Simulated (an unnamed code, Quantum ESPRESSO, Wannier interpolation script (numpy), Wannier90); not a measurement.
# honeycomb Sb sheet capped with H on both sides: spin Hall conductivity from Wannier functions

Aim: the intrinsic spin Hall conductivity of honeycomb Sb sheet capped with H on both sides and its change with filling.

Calculated with the unnamed code; PBE, plane waves, spinors with spin–orbit coupling; Wannier interpolation.

## 1. Starting point

The cell holds 4 atoms: 2 Sb and 2 H. Cell: a = 5.097 Å, b = 5.097 Å, c = 16.550 Å, α = 90.0°, β = 90.0°, γ = 120.0°. own sheet built from covalent radii, 13 A of vacuum; start for a relaxation. Vacuum lies along c.

 

## 2. Coarse relaxation

The built sheet is only a guess, so atoms and in-plane cell are relaxed first, cheaply: no spin–orbit coupling and a coarse mesh. The height of the cell is held.

input.yaml

```yaml
crystal:
  lattice:
    - [5.096572, 0.0, 0.0]
    - [-2.548286, 4.413761, 0.0]
    - [0.0, 0.0, 16.55]
  atoms:
    - { symbol: Sb, position: [0.33333333, 0.66666667, 0.50453172] }
    - { symbol: Sb, position: [0.66666667, 0.33333333, 0.49546828] }
    - { symbol: H, position: [0.33333333, 0.66666667, 0.60725076] }
    - { symbol: H, position: [0.66666667, 0.33333333, 0.39274924] }
kpoints:
  mp_grid: { grid: [4, 4, 1] }
scf:
  occupations: { method: fermi_dirac, width: 0.05 }
  max_iter: 100
hamiltonian:
  xc: pbe
relax:
  adjacent_minimum: "off"
  f_tol: 0.05
  max_steps: 40
  cell: { fix: [c, alpha, beta] }
```

Run with:

```console
> dft run input.yaml --threads 4 --pin off --max-ram 10240MiB --backend cpu --events-out ev --progress --plain --runs-dir out
```

Numbers of over 12 decimals in the logs are rounded to 6 here.

The log of the run:

```text
Engine: dft, x86_64-unknown-linux-gnu
Pseudopotentials: kind: paw
Pseudopotential: Sb, paw, valence charge 15, recommended cutoff 420 eV (normal), Sb.paw
Pseudopotential: H, paw, valence charge 1, recommended cutoff 420 eV (normal), H.paw
Functional definition: PBE
  parameter kappa = 0.804
  parameter beta = 0.066725
  exchange = pbe_x(kappa = kappa, mu = beta*pi^2/3)
[...]
cell:  # Å, volume = 399.7740 Å³
    - [5.281326, 0.0, 0]
    - [-2.640663, 4.573763, 0]
    - [0, 0, 16.55]
  atoms:
    - { symbol: Sb, position: [0.333333, 0.666667, 0.497517] }
    - { symbol: Sb, position: [0.666667, 0.333333, 0.502483] }
    - { symbol: H, position: [0.333333, 0.666667, 0.601690] }
    - { symbol: H, position: [0.666667, 0.333333, 0.398310] }
[key lines of the parts left out:]
SCF converged after 5 iterations
Free energy (F): -12999.782800 eV
Fermi energy:    -1.548747 eV
P = ⅓ Tr σ = 0.0205 GPa (0.205 kbar)
```

Wall time 2 s (4 threads of Intel Xeon 6975P-C (Granite Rapids), shared host); peak memory 0.61 GiB.

Step by step:

```
step  energy less that of the first step (eV)  largest force component (eV/Å)  pressure (GPa)  volume (Å³)
   1                                   0.0000                          0.8460            0.86       372.29
   2                                  -0.1112                          0.6444            0.09       387.30
   3                                  -0.1566                          0.1153            0.07       394.81
   4                                  -0.1601                          0.0117            0.02       399.77
  5*                                  -0.1632                          0.0107            0.02       399.77
```

Relaxation steps marked * repeat the geometry before them on a plane-wave basis chosen anew for their cell, so energy and pressure can jump there.

The run keeps the 12 symmetry operations that it works with, so distortions that break them were not tested.

```
cell as run  before  after  change
      a (Å)   5.097  5.281  +3.6 %
      b (Å)   5.097  5.281  +3.6 %
```

The atoms that moved most (Å, along periodic axes as changes of fractional coordinates times the final cell, across vacuum about the mean position):

```
atom     dx     dy      dz  length
 Sb2  0.000  0.000   0.116   0.116
 Sb1  0.000  0.000  -0.116   0.116
  H3  0.000  0.000  -0.092   0.092
  H4  0.000  0.000   0.092   0.092
```

## 3. Relaxation

A finer mesh and a tighter force limit carry the relaxation on; a new start also renews the basis for the changed cell.

input.yaml

```yaml
crystal:
  lattice:
    - [5.2813260758, 0.0, 0.0]
    - [-2.6406630379, 4.5737625473, 0.0]
    - [0.0, 0.0, 16.55]
  atoms:
    - { symbol: Sb, position: [0.3333333333, 0.6666666667, 0.4975165676] }
    - { symbol: Sb, position: [0.6666666667, 0.3333333333, 0.5024834324] }
    - { symbol: H, position: [0.3333333333, 0.6666666667, 0.6016899531] }
    - { symbol: H, position: [0.6666666667, 0.3333333333, 0.3983100469] }
kpoints:
  mp_grid: { grid: [5, 5, 1] }
scf:
  occupations: { method: fermi_dirac, width: 0.05 }
  max_iter: 100
hamiltonian:
  xc: pbe
relax:
  adjacent_minimum: "off"
  f_tol: 0.01
  max_steps: 60
  cell: { fix: [c, alpha, beta] }
```

The log of the run:

```text
[...]
Crystal: 4 atoms, lattice volume = 399.774 Å³
Basis set: ecut = 420 eV, 7801 PW (Γ), exchange–correlation on 72×72×240 points (8 copies of the dense FFT grid, shifted against one another)
Bands: 20, of which v1, the nominal top of the filled ones, is band 16 counted from 1 (15 counted from 0)
Symmetry: 12 space group operations
[...]
k-points: 5 of 25
[...]
--- Relaxed structure (1 steps of the walk, 1 accepted, 1 SCFs on fresh bases) ---
[...]
cell:  # Å, volume = 399.7740 Å³
    - [5.281326, 0.0, 0.0]
    - [-2.640663, 4.573763, 0.0]
    - [0.0, 0.0, 16.55]
  atoms:
    - { symbol: Sb, position: [0.333333, 0.666667, 0.4975165676] }
    - { symbol: Sb, position: [0.666667, 0.333333, 0.5024834324] }
    - { symbol: H, position: [0.333333, 0.666667, 0.6016899531] }
    - { symbol: H, position: [0.666667, 0.333333, 0.398310] }
[key lines of the parts left out:]
SCF converged after 5 iterations
Free energy (F): -12999.817106 eV
Fermi energy:    -1.552065 eV
P = ⅓ Tr σ = -0.0180 GPa (-0.180 kbar)
```

Wall time 1.1 s (4 threads); peak memory 0.66 GiB; 3.3 s of CPU time.

Little changed from the start: no atom moved by 0.005 Å and no cell edge by 0.1 %.

## 4. Self-consistent run

A spin Hall current needs spin–orbit coupling here, so the states are spinors from the start. The run fixes the density and the energy scale for the windows of the Wannier step. A path through the zone is solved too, as a test for the model.

input.yaml, the sections that differ from step 3:

```yaml
kpoints:
  mp_grid: { grid: [5, 5, 1] }
  band_path:
    path:
      - [0.0, 0.0, 0.0]
      - [0.5, 0.0, 0.0]
      - [0.3333333333, 0.3333333333, 0.0]
      - [0.0, 0.0, 0.0]
    npoints: 15
scf:
  occupations: { method: fermi_dirac, width: 0.05 }
  n_extra_bands: 10
  max_iter: 120
magnetization:
  noncollinear: true
  spin_orbit: true
output:
  write_bands: true
  eigenvalues: true
checkpoint:
  write: ck
# crystal, hamiltonian: as in step 3
# relax: removed
```

The log of the run:

```text
[...]
non-collinear run that drives no moment, with spin-orbit: no starting moment large enough to seed its density (crystal.atoms[].spin), no starting occupations that ask for one, no magnetisation constraint and no magnetic field, so the semilocal B_xc is pinned to zero
Crystal: 4 atoms, lattice volume = 399.774 Å³
Basis set: ecut = 420 eV, 7801 PW (Γ)
Bands: 42, of which v1, the nominal top of the filled ones, is band 32 counted from 1 (31 counted from 0)
Symmetry: 12 space group operations + 12 with time reversal
[...]
k-points: 5 of 25
Projection manifold: j_resolved (fully-relativistic pseudo-atomic orbitals)
[...]
SCF iter   1: F=—  HF=-13005.166050 eV  |F-HF|=—  |Δ(HF+E_count)|=         —  Δρ=2.04e-2  dr2=1.60e0  dr2_m=0.00e0 (ungated)  ethr=3.10e-3  |M|=0.00e0 ∫|m|=0.00e0 μB  |m|>n=0.0e0 m-floor=0.0e0 τ_xc=0.0e0  β_m=0.30  ⟨swp⟩=13.2  Hψ=699  notcnv=0
[...]
spin=Noncollinear: Resta preconditioning applied to the charge; magnetization (m_x, m_y, m_z) channels mix plain (no charge-response kernel on spin).
SCF iter   2: F=—  HF=-13004.829296 eV  |F-HF|=—  |Δ(HF+E_count)|=   3.37e-1  Δρ=1.24e-2  dr2=5.90e-1  dr2_m=0.00e0 (ungated)  ethr=3.10e-3  |M|=0.00e0 ∫|m|=0.00e0 μB  |m|>n=0.0e0 m-floor=0.0e0 τ_xc=0.0e0  β_m=0.53  ⟨swp⟩=2.2  Hψ=155  notcnv=0  defer=8
[...]
SCF iter   7: F=-13004.641625 eV  HF=-13004.641625 eV  |F-HF|=2.78e-8  |Δ(HF+E_count)|=   6.48e-7  Δρ=2.27e-6  dr2=1.82e-8  dr2_m=0.00e0 (ungated)  ethr=3.13e-10  |M|=0.00e0 ∫|m|=0.00e0 μB  |m|>n=0.0e0 m-floor=0.0e0 τ_xc=0.0e0  ⟨swp⟩=13.0  Hψ=427  notcnv=0
SCF 1 converged in 7 iterations: F = -13004.641625 eV  dr2 = 1.82e-8
[...]
NSCF: frozen V_eff on 46 k-points
SCF converged after 7 iterations
Magnetization: |M| = 0.0000 μB,  M = (+0.0000, +0.0000, +0.0000) μB
Absolute magnetization: 0.0000 μB (∫|m|)
  site 0: m = (+0.0000, +0.0000, +0.0000) μB, |m| = 0.0000 μB  (R = 0.71 Å)
  site 1: m = (+0.0000, +0.0000, +0.0000) μB, |m| = 0.0000 μB  (R = 0.71 Å)
  site 2: m = (+0.0000, +0.0000, +0.0000) μB, |m| = 0.0000 μB  (R = 0.71 Å)
  site 3: m = (+0.0000, +0.0000, +0.0000) μB, |m| = 0.0000 μB  (R = 0.71 Å)
Free energy (F): -13004.641625 eV
[...]
Internal energy: -13004.641625 eV  (E = F + TS)
E sigma→0 (E₀):  -13004.641625 eV
Entropy (-TS):   -0.000000 eV (-0.000 meV/atom)
Fermi energy:    -1.613949 eV
[...]
--- Band table (eV; the first three rows and the last of 5) ---
  k-point 0: bands = [... 28 lower, -4.4537, -4.4537, -4.1895, -4.1895, -0.9600, -0.9600, -0.5993, -0.5993, ... 6 higher]
  k-point 1: bands = [... 28 lower, -4.6089, -4.6089, -3.7703, -3.7703, -0.7321, -0.7321, -0.0299, -0.0299, ... 6 higher]
  k-point 2: bands = [... 28 lower, -4.9400, -4.9400, -3.3699, -3.3699, 0.1904, 0.1904, 0.9756, 0.9756, ... 6 higher]
  k-point 4: bands = [... 28 lower, -5.3100, -5.3100, -2.3526, -2.3526, -0.4453, -0.4453, 1.2389, 1.2389, ... 6 higher]
```

Elapsed: 12 s, on 4 threads; peak memory 1.5 GiB.

The column dr2 measures how far the density is from self-consistency, as an energy; F and HF (Harris–Foulkes) agree once it is small.

Numbers from this step:

| Item | Value |
| --- | --- |
| Fermi energy | -1.614 eV |
| gap, the smaller of mesh and path | 0.424 eV |

The run, held to time reversal, converged; its Fermi energy lies at -1.61 eV on this program's zero.

## 5. Topological invariants

The run restarts from the converged density, follows the filled states over planes of the zone, and reads parities where the symmetry of the state allows it.

input.yaml, the sections that differ from step 4:

```yaml
kpoints:
  mp_grid: { grid: [5, 5, 1] }
checkpoint:
  read: ck
output:
  topological_invariants: true
# crystal, scf, hamiltonian, magnetization: as in step 4
```

The log of the run:

```text
[...]
Crystal: 4 atoms, lattice volume = 399.774 Å³
Basis set: ecut = 420 eV, 7801 PW (Γ)
Bands: 42, of which v1, the nominal top of the filled ones, is band 32 counted from 1 (31 counted from 0)
Symmetry: 12 space group operations + 12 with time reversal
[...]
k-points: 5 of 25
[...]
--- Topological invariants of the lowest 32 bands, as many as the electrons (of this functional, at the state reached) ---
  two sampled axes: the sheet's index is ν = 1
  bands 32 and 33 are separated throughout the plane, as estimated from the states at the SCF's k-points
  smallest direct gap kept (no minimum is searched for): 0.4269 eV, known to 1.3e-3 eV, at k = (0.3354, 0.3354, 0.0000) in reciprocal vectors
  plane       ν
  k3 = 0      1
[key lines of the parts left out:]
Converged-ψ floor refinement (derivative, response, wavefunction or occupation consumer): ⟨swp⟩=7.2  Hψ=882  notcnv=0
SCF converged after 3 iterations
Magnetization: |M| = 0.0000 μB,  M = (+0.0000, +0.0000, +0.0000) μB
Free energy (F): -13004.641625 eV
Fermi energy:    -1.613922 eV
```

Wall time 8.7 s (4 threads); peak memory 1.3 GiB; 31 s of CPU time.

Planes of the zone:

```
normal   place  result
    b3  centre   ν = 1
```

Odd-parity filled bands at the time-reversal-invariant points:

```
              k  odd bands
(0.0, 0.0, 0.0)         14
(0.0, 0.5, 0.0)         16
(0.5, 0.0, 0.0)         16
(0.5, 0.5, 0.0)         16
```

The Z₂ index is 1: the filled bands are those of a quantum spin Hall system, with protected edge states across the direct gap.

## 6. The Wannier set

Hall sums need up to millions of k-points, far too many to solve directly. Wannier functions carry the Hamiltonian from a coarse mesh to any point. States in the frozen window are kept exactly on the mesh, and the wide outer window gives the s and p orbitals states to project on.

Trial orbitals: Sb 5s, Sb 5p and H 1s (20 spinor functions). The windows are counted from -1.34 eV, midway between the highest filled and the lowest empty state of the run before: outer to 10.0 eV above it, frozen to 2.7 eV.

input.yaml, as its differences from that of step 5:

```diff
@@ -24,2 +24,17 @@
 output:
-  topological_invariants: true
+  wannier:
+    kmesh: [3, 3, 1]
+    projections:
+      - { species: Sb, l: s, shell: 5 }
+      - { species: Sb, l: p, shell: 5 }
+      - { species: H, l: s, shell: 1 }
+    seedname: w
+    disentanglement:
+      window: [-13.11, 8.66]
+      frozen_window: [-13.11, 1.39]
+      conv_tol: 1.0e-07
+      mix: 0.5
+    minimise: true
+    conv_tol: 1.0e-05
+    max_iter: 1500
+    write_tb: true
```

The log of the run:

```text
[...]
Crystal: 4 atoms, lattice volume = 399.774 Å³
Basis set: ecut = 420 eV, 7801 PW (Γ)
Bands: 42, of which v1, the nominal top of the filled ones, is band 32 counted from 1 (31 counted from 0)
Symmetry: 12 space group operations + 12 with time reversal
[...]
k-points: 5 of 25
Projection manifold: j_resolved (fully-relativistic pseudo-atomic orbitals)
[...]
SCF iter   3: F=-13004.641625 eV  HF=-13004.641625 eV  |F-HF|=3.42e-9  |Δ(HF+E_count)|=   1.40e-8  Δρ=7.98e-7  dr2=2.07e-9  dr2_m=0.00e0 (ungated)  ethr=3.22e-11  |M|=0.00e0 ∫|m|=0.00e0 μB  |m|>n=0.0e0 m-floor=0.0e0 τ_xc=0.0e0  ⟨swp⟩=1.0  Hψ=270  notcnv=0
SCF 1 converged in 3 iterations: F = -13004.641625 eV  dr2 = 2.07e-9
[...]
WARN: eigensolver did not converge in 5 slots of this pass, the one above among them; of largest residual over every band (k=4): 3 band(s) unlocked (lowest unlocked band 39, counted from 0; max residual 1.46e-4 eV among the unlocked bands, 1.46e-4 eV over every band); of lowest unlocked band (k=3): band 38
the Wannier pass solved 5 of the 9 points of its mesh, and has the states at the others by symmetry: states obtained by the crystal's operations at points that were solved too leave a residual of 1.90e-13 eV (read by the count's bands and the next), within 1.11e-5 eV
[...]
SCF converged after 3 iterations
Magnetization: |M| = 0.0000 μB,  M = (+0.0000, +0.0000, +0.0000) μB
Absolute magnetization: 0.0000 μB (∫|m|)
  site 0: m = (+0.0000, +0.0000, +0.0000) μB, |m| = 0.0000 μB  (R = 0.71 Å)
  site 1: m = (+0.0000, +0.0000, +0.0000) μB, |m| = 0.0000 μB  (R = 0.71 Å)
  site 2: m = (+0.0000, +0.0000, +0.0000) μB, |m| = 0.0000 μB  (R = 0.71 Å)
  site 3: m = (+0.0000, +0.0000, +0.0000) μB, |m| = 0.0000 μB  (R = 0.71 Å)
Free energy (F): -13004.641625 eV
[...]
Internal energy: -13004.641625 eV  (E = F + TS)
E sigma→0 (E₀):  -13004.641625 eV
Entropy (-TS):   -0.000000 eV (-0.000 meV/atom)
Fermi energy:    -1.613922 eV
[...]
--- Band table (eV; the first three rows and the last of 5) ---
  k-point 0: bands = [... 28 lower, -4.4537, -4.4537, -4.1895, -4.1895, -0.9599, -0.9599, -0.5993, -0.5993, ... 6 higher]
  k-point 1: bands = [... 28 lower, -4.6089, -4.6089, -3.7703, -3.7703, -0.7321, -0.7321, -0.0299, -0.0299, ... 6 higher]
  k-point 2: bands = [... 28 lower, -4.9400, -4.9400, -3.3698, -3.3698, 0.1904, 0.1904, 0.9757, 0.9757, ... 6 higher]
  k-point 4: bands = [... 28 lower, -5.3099, -5.3099, -2.3526, -2.3526, -0.4453, -0.4453, 1.2390, 1.2390, ... 6 higher]
Wannier search: line search 1 of at most 1500: gauge-dependent spread (as the search counts it) 10.7688324 Å², largest recent change 3.1e0 Å² and fall left 6.2e-2 Å² against conv_tol 1.0e-5 Å², 0 stops escaped
WARN: <dir> by an estimate from the overlaps, the levels of the selected subspace lie 0.028 eV from the frozen bands on average, midway between mesh points. Up to 0.02 eV counts as a good interpolation. More projections, another frozen window or a finer output.wannier.kmesh can bring them closer
```

It took 25 s on 4 threads; peak memory 2.2 GiB.

Read from the output:

| Item | Value |
| --- | --- |
| gauge-invariant spread | 36.84 Å² |
| total spread | 42.48 Å² |
| line searches of the spread | 33 |
| subspace iterations | 43 |
| mean miss of frozen states between mesh points | 0.02788 eV |

The run warns that some states missed the solver's threshold; the test on the path below shows whether that reached the model.

[end of part 1 of 2]

[Logs and program files are shortened in this print: banners, set-up blocks, solver, clock and traceback lines can be left out without a mark of their own.]

[Logs are printed without paths, hosts, clocks, repeated set-up lines and the standing remarks that a program may print on its own settings, such as how far it seeks lower states.]

[Hosts, paths, dates, database ids (printed as entryN), source tags and the programs' standing remarks are cut or masked in the printed files.]

[Where a cell is said to come from a database of computed structures, the database is the Materials Project.]

[Lattice constants of own cells that a recipe calls measured were typed without a cited source.]

[This study's Quantum ESPRESSO runs used version 7.5.]
